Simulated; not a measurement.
# One crystal, many levels of theory: BP (honeycomb monolayer), part 2 of 2

Wanted: a ladder of band gaps for BP (honeycomb monolayer), from density functionals to G0W0.

Density functionals, hybrids and G0W0, plane waves, PAW. Known limits of the many-body steps: finite bands, screening cutoff and k mesh; no spin-orbit coupling in G0W0; screening cutoff under 40 eV in some runs; crude mesh.

So far. Step 4 (PBE0 on the 6×6×1 mesh): Over mesh and listed points the gap is 1.969 eV, direct, at k = (0.333, 0.333, 0.000). PBE0 against HSE06: 1.969 − 1.359 = +0.610 eV, with the same mesh, files and cutoff, and both edges at the same k points. The program's warnings for this run: structure snapped to symmetry. Step 5 (G0W0@PBE, 6×6×1 mesh, 402 empty bands, screening to 90 …): Over 5 of 7 irreducible mesh points the G0W0 gap is 1.384 eV, direct, at k = (0.333, 0.333, 0.000).

In doubt: masses and optical values from hybrid runs of this build are listed as unsure (step 6), which bears on the screening that GW takes from such a start.

## Step 6: G0W0@HSE06, 6×6×1 mesh, 186 empty bands, screening to 54 eV, PAW set soft_1 files

This step: G0W0 on HSE06, plane waves, PAW; PAW set soft_1.

Contents of input.yaml:

```yaml
crystal:
  lattice:
    - [3.2134492997, 0.0, 0.0]
    - [-1.6067246498, 2.7829287273, 0.0]
    - [0.0, 0.0, 23.2]
  atoms:
    - { symbol: B, position: [0.3333333333, 0.6666666667, 0.4999992744] }
    - { symbol: P, position: [0.6666666667, 0.3333333333, 0.5000007256] }
  periodic: [true, true, false]
kpoints:
  mp_grid: { grid: [6, 6, 1] }
hamiltonian:
  xc: hse06
  pseudopotentials: { kind: paw, paw: { folder: soft_1 } }
scf:
  occupations: { method: fixed }
gw:
  n_empty_bands: 186
  ecut_chi: 54.0
  qp_bands: [v2, c2]
  qp_kpoints: band_edges
  screening: { model: contour_deformation }
```

The run is started by

```bash
$ dft run input.yaml --threads 4 --pin off --max-ram 17510MiB --backend cpu --events-out ev --progress --plain --runs-dir out
```

Numbers of over 12 decimals in the logs are rounded to 6 here.

Output:

```text
[...]
Crystal: 2 atoms, lattice volume = 207.473 Å³
Basis set: ecut = 420 eV, 4085 PW (Γ)
Bands: 8, of which v1, the nominal top of the filled ones, is band 4 counted from 1 (3 counted from 0)
Symmetry: 12 space group operations
[...]
k-points: 7 of 36 (time reversal used)
[...]
1     6     -0.4912    -4.7263    -3.2461    -8.2745  0.7219    -0.1810    -0.1892  root
[...]
3     6     -1.8766    -7.5742    -3.9622   -12.0386  0.6921    -1.3489    -1.3744  root
     6     3    -12.5038   -17.5935     3.5420   -14.2709  0.5900   -12.2908   -12.2844  root ?
     6     4     -5.4373   -13.7553     0.7663   -12.9034  0.6858    -5.5234    -5.5229  root
     6     5     -4.0781    -7.1955    -2.9932   -10.5766  0.6876    -3.6772    -3.6901  root
     6     6      1.6089    -3.2955    -3.7948    -7.1747  0.6932     1.6933     1.6932  root
[key lines of the parts left out:]
Free energy (F): -912.233345 eV
Fermi energy:    -5.437262 eV
```

Run time: 75 s. Hardware: 4 threads of Arm Neoverse V1, shared host; peak memory 0.89 GiB.

This step gave:

| Property | Result |
| --- | --- |
| bands summed | 190 |
| plane waves in the screening matrix | 165 |
| G0W0 gap over the corrected points | 1.833 eV |
| k of the valence top | 0.3333, 0.3333, 0 |
| k of the conduction bottom | 0.3333, 0.3333, 0 |
| starting gap on the mesh | 1.359 eV |
| Z at the valence top | 0.6858 |
| Z at the conduction bottom | 0.6876 |
| least direct G0W0 gap over the corrected points | 1.833 eV |

Over 5 of 7 irreducible mesh points the G0W0 gap is 1.833 eV, direct, at k = (0.333, 0.333, 0.000). The HSE06 gap of this run on the mesh is 1.359 eV. The two states that bound the G0W0 gap lie that far apart at the start, so the correction of the gap is 1.833 − 1.359 = +0.474 eV. G0W0@HSE06 against G0W0@PBE with 190 bands (a further run, in the table below): 1.833 − 1.370 = +0.463 eV, with the same mesh, files and cutoffs, and both edges at the same k points. The program's warnings for this run: structure snapped to symmetry. The program marks 1 of the 20 corrected levels as in doubt (Z under floor), neither edge state among them.

## Step 7: The ladder

Each gap is the least one over the points named; times are wall times on shared hosts, not benchmarks. A G0W0 time includes the run's own self-consistent start. Runs with listed points see these and the mesh alone, so an edge that moves elsewhere is missed. Rows marked * are further runs, not shown as steps, whose inputs differ from the G0W0 step on the same start in the columns given; solver thresholds can differ too.

| level | mesh | files, cutoff | bands summed, screening | points | gap (eV) | valence top | conduction bottom | least direct gap (eV) | time |
| --- | --- | --- | --- | --- | --- | --- | --- | --- | --- |
| PBE | 9×9×1 | soft_1 PAW, 420 eV | - | mesh and path | 0.893 | (0.333, 0.333, 0.000) | (0.333, 0.333, 0.000) | 0.893 | 2.5 s |
| HSE06 | 6×6×1 | soft_1 PAW, 420 eV | - | mesh and listed points | 1.359 | (0.333, 0.333, 0.000) | (0.333, 0.333, 0.000) | 1.359 | 15 s |
| PBE0 | 6×6×1 | soft_1 PAW, 420 eV | - | mesh and listed points | 1.969 | (0.333, 0.333, 0.000) | (0.333, 0.333, 0.000) | 1.969 | 14 s |
| G0W0@PBE* | 6×6×1 | soft_1 PAW, 420 eV | 70, 27 eV | 6 of 7 irreducible mesh points | 1.355 | (0.333, 0.333, 0.000) | (0.333, 0.333, 0.000) | 1.355 | 5.5 s |
| G0W0@PBE* | 6×6×1 | soft_1 PAW, 420 eV | 190, 54 eV | 5 of 7 irreducible mesh points | 1.370 | (0.333, 0.333, 0.000) | (0.333, 0.333, 0.000) | 1.370 | 20 s |
| G0W0@PBE | 6×6×1 | soft_1 PAW, 420 eV | 406, 90 eV | 5 of 7 irreducible mesh points | 1.384 | (0.333, 0.333, 0.000) | (0.333, 0.333, 0.000) | 1.384 | 91 s |
| G0W0@PBE* | 6×6×1 | soft_1 PAW, 420 eV | 742, 135 eV | 5 of 7 irreducible mesh points | 1.394 | (0.333, 0.333, 0.000) | (0.333, 0.333, 0.000) | 1.394 | 5.4 min |
| G0W0@PBE* | 9×9×1 | soft_1 PAW, 420 eV | 190, 54 eV | 8 of 12 irreducible mesh points | 1.535 | (0.333, 0.333, 0.000) | (0.333, 0.333, 0.000) | 1.535 | 53 s |
| G0W0@PBE* | 3×3×1 | soft_1 PAW, 420 eV | 190, 54 eV | all 3 irreducible mesh points | 0.898 | (0.333, 0.333, 0.000) | (0.333, 0.333, 0.000) | 0.898 | 6.9 s |
| G0W0@HSE06 | 6×6×1 | soft_1 PAW, 420 eV | 190, 54 eV | 5 of 7 irreducible mesh points | 1.833 | (0.333, 0.333, 0.000) | (0.333, 0.333, 0.000) | 1.833 | 75 s |

## Step 8: Outcome

| Property | Result |
| --- | --- |
| PBE, over mesh and path | 0.893 eV |
| HSE06, over mesh and listed points | 1.359 eV |
| PBE0, over mesh and listed points | 1.969 eV |
| G0W0@PBE (406 bands, 6×6×1), over 5 of 7 irreducible mesh points | 1.384 eV |
| G0W0@HSE06, over 5 of 7 irreducible mesh points | 1.833 eV |
| known limits | finite bands, screening cutoff and k mesh; no spin-orbit coupling in G0W0; screening cutoff under 40 eV in some runs; crude mesh |

What this shows: The rows run from 0.893 eV (PBE) to 1.969 eV (PBE0). They differ in mesh, bands and screening cutoff of G0W0 and the points over which the gap was sought as well as in level, so only pairs that share these are like for like. PBE0 against HSE06: 1.969 − 1.359 = +0.610 eV, with the same mesh, files and cutoff, and both edges at the same k points. G0W0@HSE06 against G0W0@PBE with 190 bands: 1.833 − 1.370 = +0.463 eV, with the same mesh, files and cutoffs, and both edges at the same k points. G0W0@PBE (406 bands, 6×6×1) moves the gap of its own start on the mesh by 1.384 − 0.880 = +0.504 eV, between the same two levels. Both edges that PBE shows over mesh and path lie at k points where levels were corrected. Levels at other points were not corrected, so a lower G0W0 gap elsewhere in the zone is not ruled out. G0W0@HSE06 moves the gap of its own start on the mesh by 1.833 − 1.359 = +0.474 eV, between the same two levels. Both edges that HSE06 shows over mesh and listed points lie at k points where levels were corrected. Levels at other points were not corrected, so a lower G0W0 gap elsewhere in the zone is not ruled out. For G0W0@PBE: from 70 bands and 27 eV to 742 bands and 135 eV the gap moves by 1.394 − 1.355 = +0.039 eV (rung by rung 1.355, 1.370, 1.384, 1.394 eV); bands and screening cutoff rise together, so their parts are not told apart. A line in one over the bands through the two highest rungs gives 1.394 + (1.394 − 1.384) × 406 / (742 − 406) = 1.406 eV, and through the pair below 1.384 + (1.384 − 1.370) × 190 / (406 − 190) = 1.396 eV. The two agree within 0.03 eV and the same two states bound the gap in each rung, so 1.406 eV is taken as an estimate of the limit on this mesh. The other G0W0 rows are shown at one basis each (190 bands), so their distance from the limit is not known here. With the 9×9×1 mesh in place of the 6×6×1 mesh and all else as in the G0W0@PBE row with 190 bands, the gap differs by 1.535 − 1.370 = +0.165 eV, and that of the start by 0.893 − 0.880 = +0.013 eV. With the 3×3×1 mesh in place of the 6×6×1 mesh and all else as in the G0W0@PBE row with 190 bands, the gap differs by 0.898 − 1.370 = −0.472 eV, and that of the start by 0.776 − 0.880 = −0.104 eV. For G0W0@PBE (406 bands, 6×6×1): the program's warnings for this run: structure snapped to symmetry. The program marks 7 of the 20 corrected levels as in doubt (Z under floor), neither edge state among them. For G0W0@HSE06: the program's warnings for this run: structure snapped to symmetry. The program marks 1 of the 20 corrected levels as in doubt (Z under floor), neither edge state among them. For the further run with 70 bands on the 6×6×1 mesh, the program warns: structure snapped to symmetry. For the further run with 190 bands on the 6×6×1 mesh, the program warns: structure snapped to symmetry. For the further run with 742 bands on the 6×6×1 mesh, the program warns: structure snapped to symmetry. For the further run with 190 bands on the 9×9×1 mesh, the program warns: structure snapped to symmetry. For the further run with 190 bands on the 3×3×1 mesh, the program warns: structure snapped to symmetry. The G0W0 runs are scalar-relativistic. G0W0 is shown with one set of atomic data (soft_1 PAW), so the error from the files is not known here. A screening cutoff under 40 eV is crude: G0W0@PBE with 70 bands at 27 eV. The 3×3×1 mesh is crude for this cell: the images of its supercell lie only 10 Å apart.

[Paths, hosts, dates, memory and timing lines, banners, echoed tables and standing remarks are left out of the program output.]

[Logs are printed without paths, hosts, clocks, repeated set-up lines and the standing remarks that a program may print on its own settings, such as how far it seeks lower states.]

[Runs of the session that timed out or met a known fault of the program may be left out.]

[Cells called generated may have been cut or substituted from an entry of the Crystallography Open Database or the Materials Project.]

[Hosts, paths, dates, database ids (printed as entryN), source tags and the programs' standing remarks are cut or masked in the printed files.]
